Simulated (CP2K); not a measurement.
**Inner-shell spectrum of borane carbonyl**

Aim: the absorption lines of gas-phase borane carbonyl (C K and B K edges), atom by atom, and how they depend on functional, basis and the core-level correction.

Main program and level: CP2K 2026.2; linear-response TDDFT with core-valence separation, all-electron GAPW.

Report form: the programs' logs are mostly left out.

## Step 1: Set-up

Bond lengths: B1–C2 1.544 Å, C2–O3 1.128 Å, B1–H4 1.191 Å, B1–H5 1.191 Å, B1–H6 1.191 Å. Angles: B1–C2–O3 180.0°, C2–B1–H4 109.5°, C2–B1–H5 109.5°, C2–B1–H6 109.5°, H4–B1–H5 109.5°, H4–B1–H6 109.5°, H5–B1–H6 109.5°.

## Step 2: Relaxing the start structure

The start structure is a rough guess, built from the bonding pattern.

run.inp reads:

```
&GLOBAL
  PROJECT mol
  RUN_TYPE GEO_OPT
  PRINT_LEVEL LOW
  PREFERRED_DIAG_LIBRARY SCALAPACK
&END GLOBAL
&MOTION
  &GEO_OPT
    OPTIMIZER BFGS
    MAX_ITER 60
    MAX_FORCE 6.0E-4
    MAX_DR 6.0E-3
    RMS_DR 3.0E-3
  &END GEO_OPT
&END MOTION
&FORCE_EVAL
  &DFT
    BASIS_SET_FILE_NAME BASIS_MOLOPT_UZH
    POTENTIAL_FILE_NAME POTENTIAL_UZH
    CHARGE 0
    &MGRID
      CUTOFF 320
      REL_CUTOFF 40
    &END MGRID
    &SCF
      EPS_SCF 1.0E-6
      MAX_SCF 60
    &END SCF
    &XC
      &XC_FUNCTIONAL PBE
      &END XC_FUNCTIONAL
    &END XC
  &END DFT
  &SUBSYS
    &CELL
      ABC 11 11 11
      PERIODIC XYZ
    &END CELL
    &TOPOLOGY
      &CENTER_COORDINATES
      &END CENTER_COORDINATES
    &END TOPOLOGY
    &COORD
      B    -0.504100    0.004000   -0.008700
      C     1.039400   -0.008300    0.017900
      O     2.167200   -0.017400    0.037200
      H    -0.895600   -0.861800   -0.726800
      H    -0.921300   -0.174200    1.092600
      H    -0.885600    1.057700   -0.412200
    &END COORD
    &KIND B
      BASIS_SET TZV2P-MOLOPT-PBE-GTH-q3
      POTENTIAL GTH-PBE-q3
    &END KIND
    &KIND C
      BASIS_SET TZV2P-MOLOPT-PBE-GTH-q4
      POTENTIAL GTH-PBE-q4
    &END KIND
    &KIND O
      BASIS_SET TZV2P-MOLOPT-PBE-GTH-q6
      POTENTIAL GTH-PBE-q6
    &END KIND
    &KIND H
      BASIS_SET TZV2P-MOLOPT-PBE-GTH-q1
      POTENTIAL GTH-PBE-q1
    &END KIND
  &END SUBSYS
&END FORCE_EVAL
```

On the command line:

```
> OMP_NUM_THREADS=2 cp2k.psmp -i run.inp -o run.out
```

It took 1.9 min on 2 threads of Arm Neoverse V2, shared host; peak memory 0.72 GiB.

The optimisation converged. Bond lengths (Å): B1–C2 1.501, C2–O3 1.148, B–H 1.212.

## Step 3: C K edge, PBEh(45%), aug-cc-pVTZ

One atom of each bonding pattern is excited: C2 (bonded to B and O).

run.inp reads:

```
&GLOBAL
  PROJECT mol
  RUN_TYPE ENERGY
  PRINT_LEVEL LOW
  PREFERRED_DIAG_LIBRARY SCALAPACK
&END GLOBAL
&FORCE_EVAL
  &DFT
    BASIS_SET_FILE_NAME EMSL_BASIS_SETS
    POTENTIAL_FILE_NAME POTENTIAL
    AUTO_BASIS RI_XAS MEDIUM
    CHARGE 0
    &MGRID
      CUTOFF 300
      REL_CUTOFF 50
      NGRIDS 5
    &END MGRID
    &QS
      METHOD GAPW
    &END QS
    &POISSON
      PERIODIC NONE
      PSOLVER WAVELET
    &END POISSON
    &SCF
      SCF_GUESS ATOMIC
      EPS_SCF 1.0E-07
      MAX_SCF 60
    &END SCF
    &XC
      &XC_FUNCTIONAL
        &HYB_GGA_XC_PBEH
          _BETA 0.45
        &END HYB_GGA_XC_PBEH
      &END XC_FUNCTIONAL
      &HF
        FRACTION 0.45
        &MEMORY
          MAX_MEMORY 3600
        &END MEMORY
      &END HF
    &END XC
    &XAS_TDP
      &DONOR_STATES
        DEFINE_EXCITED BY_INDEX
        ATOM_LIST 2
        STATE_TYPES 1s
        N_SEARCH 3
        LOCALIZE
      &END DONOR_STATES
      TAMM_DANCOFF T
      N_EXCITED 30
      GRID C 150 200
      &KERNEL
        RI_REGION 3
        &XC_FUNCTIONAL
          &HYB_GGA_XC_PBEH
            _BETA 0.45
          &END HYB_GGA_XC_PBEH
        &END XC_FUNCTIONAL
        &EXACT_EXCHANGE
          FRACTION 0.45
        &END EXACT_EXCHANGE
      &END KERNEL
    &END XAS_TDP
    &LOCALIZE
    &END LOCALIZE
  &END DFT
  &SUBSYS
    &CELL
      ABC 11 11 11
      PERIODIC NONE
    &END CELL
    &TOPOLOGY
      &CENTER_COORDINATES
      &END CENTER_COORDINATES
    &END TOPOLOGY
    &COORD
      B    -0.531540   -0.000745   -0.001176
      C     0.969393   -0.001435    0.006629
      O     2.117480    0.000329    0.008759
      H    -0.847609   -0.903590   -0.746041
      H    -0.863554   -0.188887    1.149302
      H    -0.844170    1.094328   -0.417472
    &END COORD
    &KIND B
      BASIS_SET aug-cc-pVTZ
      POTENTIAL ALL
    &END KIND
    &KIND C
      BASIS_SET aug-cc-pVTZ
      POTENTIAL ALL
    &END KIND
    &KIND O
      BASIS_SET aug-cc-pVTZ
      POTENTIAL ALL
    &END KIND
    &KIND H
      BASIS_SET aug-cc-pVTZ
      POTENTIAL ALL
    &END KIND
  &END SUBSYS
&END FORCE_EVAL
```

It took 51 s on 2 threads; peak memory 2.3 GiB.

207 basis functions. The leading line of an atom is its first one with 35 % of the strongest within 2.5 eV of its lowest line over the strength cut. The first lines with a strength over 0.0015, states within 0.01 eV together:

```
                  atom  energy (eV)  states  strength, one atom
C2 (bonded to B and O)       282.48       2              0.1637
                             289.86       2              0.0022
                             291.06       2              0.0033
                             292.06       1              0.0024
                             292.08       2              0.0026
                             293.41       1              0.0016
                             293.80       2              0.0095
```

On this uncorrected scale the thresholds (GW2X ionisation energy less its shift, from the run below) lie at C2 290.7 eV; lines above them are discretised continuum.

Broadened with Gaussians of full width 0.5 eV, alike atoms added (oscillator strength per eV; rows of zeros left out):

```
E (eV)    sum
281.75  0.001
282.00  0.024
282.25  0.169
282.50  0.304
282.75  0.139
283.00  0.016
288.25  0.002
288.50  0.002
288.75  0.001
289.50  0.001
289.75  0.004
290.00  0.004
290.25  0.002
290.50  0.002
290.75  0.006
291.00  0.009
291.25  0.005
291.50  0.001
291.75  0.003
292.00  0.009
292.25  0.007
292.50  0.001
293.00  0.001
293.25  0.004
293.50  0.010
293.75  0.019
294.00  0.011
294.25  0.003
294.50  0.007
294.75  0.017
295.00  0.012
295.25  0.003
295.50  0.001
295.75  0.004
296.00  0.010
296.25  0.009
```

## Step 4: GW2X correction, C K edge

Changed: GW2X switched on. The orbitals of the earlier run with this functional and basis are copied in, so most of the SCF is skipped.

run.inp: that of step 3 with these lines changed.

```diff
@@ -25,3 +25,3 @@
     &SCF
-      SCF_GUESS ATOMIC
+      SCF_GUESS RESTART
       EPS_SCF 1.0E-07
@@ -64,2 +64,4 @@
       &END KERNEL
+      &GW2X
+      &END GW2X
     &END XAS_TDP
```

The job ended after 25 s (2 threads; peak memory 2.5 GiB).

The closing ENERGY line (-139.177 Ha) differs from the SCF total energy (-139.854 Ha); it is printed after the GW2X step and isn't used here.

Against PBEh(45%) in aug-cc-pVTZ, the leading line moves by +6.20 eV, to 288.68 eV.

```
atom  GW2X shift (eV)  core ionisation energy (eV)  leading line (eV)  term value (eV)
  C2             6.20                       296.94             288.68             8.26
```

## Step 5: B K edge, PBEh(45%), aug-cc-pVTZ

One atom of each bonding pattern is excited: B1 (bonded to C and 3 H).

run.inp: that of step 4 with these lines changed.

```diff
@@ -45,3 +45,3 @@
         DEFINE_EXCITED BY_INDEX
-        ATOM_LIST 2
+        ATOM_LIST 1
         STATE_TYPES 1s
@@ -52,3 +52,3 @@
       N_EXCITED 30
-      GRID C 150 200
+      GRID B 150 200
       &KERNEL
@@ -64,4 +64,2 @@
       &END KERNEL
-      &GW2X
-      &END GW2X
     &END XAS_TDP
```

Wall time 25 s (2 threads); peak memory 2.3 GiB.

207 basis functions. The leading line of an atom is its first one with 35 % of the strongest within 2.5 eV of its lowest line over the strength cut. The first lines with a strength over 0.0015, states within 0.01 eV together:

```
                    atom  energy (eV)  states  strength, one atom
B1 (bonded to C and 3 H)       188.58       2              0.0208
                               188.99       1              0.0275
                               189.22       2              0.0207
                               190.52       1              0.0137
                               190.70       1              0.0089
                               191.63       2              0.0567
                               192.57       3              0.0045
```

On this uncorrected scale the thresholds (GW2X ionisation energy less its shift, from the run below) lie at B1 189.5 eV; lines above them are discretised continuum.

Broadened with Gaussians of full width 0.5 eV, alike atoms added (oscillator strength per eV; rows of zeros left out):

```
E (eV)    sum
188.00  0.001
188.25  0.012
188.50  0.041
188.75  0.060
189.00  0.080
189.25  0.064
189.50  0.020
189.75  0.003
190.00  0.003
190.25  0.015
190.50  0.037
190.75  0.031
191.00  0.010
191.25  0.021
191.50  0.086
191.75  0.092
192.00  0.025
192.25  0.004
192.50  0.008
192.75  0.006
193.00  0.001
193.25  0.002
193.50  0.010
193.75  0.016
194.00  0.018
194.25  0.017
194.50  0.006
194.75  0.007
195.00  0.015
```

## Step 6: GW2X correction, B K edge

Changed: GW2X switched on. The orbitals of the earlier run with this functional and basis are copied in, so most of the SCF is skipped.

run.inp: that of step 5 with these lines changed.

```diff
@@ -64,2 +64,4 @@
       &END KERNEL
+      &GW2X
+      &END GW2X
     &END XAS_TDP
```

The job ended after 27 s (2 threads; peak memory 2.5 GiB).

The closing ENERGY line (-139.177 Ha) differs from the SCF total energy (-139.854 Ha); it is printed after the GW2X step and isn't used here.

Against PBEh(45%) in aug-cc-pVTZ, the leading line moves by +5.78 eV, to 194.36 eV.

```
atom  GW2X shift (eV)  core ionisation energy (eV)  leading line (eV)  term value (eV)
  B1             5.78                       195.28             194.36             0.92
```

## Step 7: Another functional, C K edge

Changed: functional from PBEh(45%) to PBE0.

run.inp: that of step 3 with these lines changed.

```diff
@@ -32,3 +32,2 @@
         &HYB_GGA_XC_PBEH
-          _BETA 0.45
         &END HYB_GGA_XC_PBEH
@@ -36,3 +35,3 @@
       &HF
-        FRACTION 0.45
+        FRACTION 0.25
         &MEMORY
@@ -57,3 +56,2 @@
           &HYB_GGA_XC_PBEH
-            _BETA 0.45
           &END HYB_GGA_XC_PBEH
@@ -61,3 +59,3 @@
         &EXACT_EXCHANGE
-          FRACTION 0.45
+          FRACTION 0.25
         &END EXACT_EXCHANGE
```

The job ended after 51 s (2 threads; peak memory 2.3 GiB).

Against PBEh(45%) in aug-cc-pVTZ, the leading line moves by -4.84 eV, to 277.64 eV; the strength of C2's goes from 0.1637 to 0.1339. The next line of C2 over the strength cut lies 6.01 eV higher, against 7.38.

## Step 8: Another basis, C K edge

Changed: basis from aug-cc-pVTZ to 6-311G**.

run.inp: that of step 3 with these lines changed.

```diff
@@ -86,3 +86,3 @@
     &KIND B
-      BASIS_SET aug-cc-pVTZ
+      BASIS_SET 6-311G**
       POTENTIAL ALL
@@ -90,3 +90,3 @@
     &KIND C
-      BASIS_SET aug-cc-pVTZ
+      BASIS_SET 6-311G**
       POTENTIAL ALL
@@ -94,3 +94,3 @@
     &KIND O
-      BASIS_SET aug-cc-pVTZ
+      BASIS_SET 6-311G**
       POTENTIAL ALL
@@ -98,3 +98,3 @@
     &KIND H
-      BASIS_SET aug-cc-pVTZ
+      BASIS_SET 6-311G**
       POTENTIAL ALL
```

Elapsed: 16 s, on 2 threads; peak memory 1 GiB.

Against PBEh(45%) in aug-cc-pVTZ, the leading line moves by +0.05 eV, to 282.53 eV. The next line of C2 over the strength cut lies 7.32 eV higher, against 7.38.

```
                  atom  energy (eV)  states  strength, one atom
C2 (bonded to B and O)       282.53       2              0.1630
                             289.85       1              0.0024
                             291.81       1              0.0022
                             292.54       1              0.0034
```

## Step 9: Another basis, B K edge

Changed: basis from aug-cc-pVTZ to aug-pc-1.

run.inp: that of step 5 with these lines changed.

```diff
@@ -25,3 +25,3 @@
     &SCF
-      SCF_GUESS RESTART
+      SCF_GUESS ATOMIC
       EPS_SCF 1.0E-07
@@ -86,3 +86,3 @@
     &KIND B
-      BASIS_SET aug-cc-pVTZ
+      BASIS_SET aug-pc-1
       POTENTIAL ALL
@@ -90,3 +90,3 @@
     &KIND C
-      BASIS_SET aug-cc-pVTZ
+      BASIS_SET aug-pc-1
       POTENTIAL ALL
@@ -94,3 +94,3 @@
     &KIND O
-      BASIS_SET aug-cc-pVTZ
+      BASIS_SET aug-pc-1
       POTENTIAL ALL
@@ -98,3 +98,3 @@
     &KIND H
-      BASIS_SET aug-cc-pVTZ
+      BASIS_SET aug-pc-1
       POTENTIAL ALL
```

Wall time 22 s (2 threads); peak memory 1.1 GiB.

Against PBEh(45%) in aug-cc-pVTZ, the leading line moves by +0.02 eV, to 188.60 eV.

```
                    atom  energy (eV)  states  strength, one atom
B1 (bonded to C and 3 H)       188.60       2              0.0206
                               189.02       1              0.0253
                               189.26       2              0.0222
                               190.22       1              0.0028
```

## Step 10: Another basis, C K edge

Changed: basis from aug-cc-pVTZ to 6-31G*.

run.inp: that of step 3 with these lines changed.

```diff
@@ -86,3 +86,3 @@
     &KIND B
-      BASIS_SET aug-cc-pVTZ
+      BASIS_SET 6-31G*
       POTENTIAL ALL
@@ -90,3 +90,3 @@
     &KIND C
-      BASIS_SET aug-cc-pVTZ
+      BASIS_SET 6-31G*
       POTENTIAL ALL
@@ -94,3 +94,3 @@
     &KIND O
-      BASIS_SET aug-cc-pVTZ
+      BASIS_SET 6-31G*
       POTENTIAL ALL
@@ -98,3 +98,3 @@
     &KIND H
-      BASIS_SET aug-cc-pVTZ
+      BASIS_SET 6-31G*
       POTENTIAL ALL
```

It took 16 s on 2 threads; peak memory 0.98 GiB; 25 s of CPU time.

Against PBEh(45%) in aug-cc-pVTZ, the leading line moves by +0.43 eV, to 282.91 eV. The next line of C2 over the strength cut lies 8.27 eV higher, against 7.38.

```
                  atom  energy (eV)  states  strength, one atom
C2 (bonded to B and O)       282.91       2              0.1577
                             291.18       1              0.0032
                             292.82       1              0.0054
                             294.10       1              0.0061
```

## Step 11: The C K edge level by level

```
           level  exact exchange (%)  C2 (eV)
            PBE0                  25   277.64
       PBEh(45%)                  45   282.48
PBEh(45%) + GW2X                  45   288.68
```

Leading lines.

## Step 12: The B K edge level by level

```
           level  exact exchange (%)  B1 (eV)
       PBEh(45%)                  45   188.58
PBEh(45%) + GW2X                  45   194.36
```

Leading lines.

## Step 13: Summary of results

```json
{
 "C 1s ionisation energy, PBEh(45%) + GW2X": "C2 296.94 eV",
 "B 1s ionisation energy, PBEh(45%) + GW2X": "B1 195.28 eV",
 "C K edge, leading lines, PBEh(45%) + GW2X": "C2 288.68 eV",
 "B K edge, leading lines, PBEh(45%) + GW2X": "B1 194.36 eV"
}
```

What this shows: At the C K edge the leading line of C2 moves from 277.6 eV (PBE0) to 282.5 eV (PBEh(45%)); with GW2X it lies at 288.7 eV (PBEh(45%)). Not shown: PBE at the B K edge, which gave a spurious low root or one that runs against the share of exact exchange. Lines are vertical, at one geometry, with no vibrational structure. GW2X ionisation energies and lines can be off by 1 to 2 eV either way, and a good line position may hide errors that cancel. These values hold no scalar relativity, about 0.1 eV for C 1s. Rydberg lines, and the discretised continuum above threshold, depend on the basis and the box.

[Logs are printed without paths, hosts, clocks, repeated set-up lines and the standing remarks that a program may print on its own settings, such as how far it seeks lower states.]

[Hosts, paths, dates, database ids (printed as entryN), source tags and the programs' standing remarks are cut or masked in the printed files.]
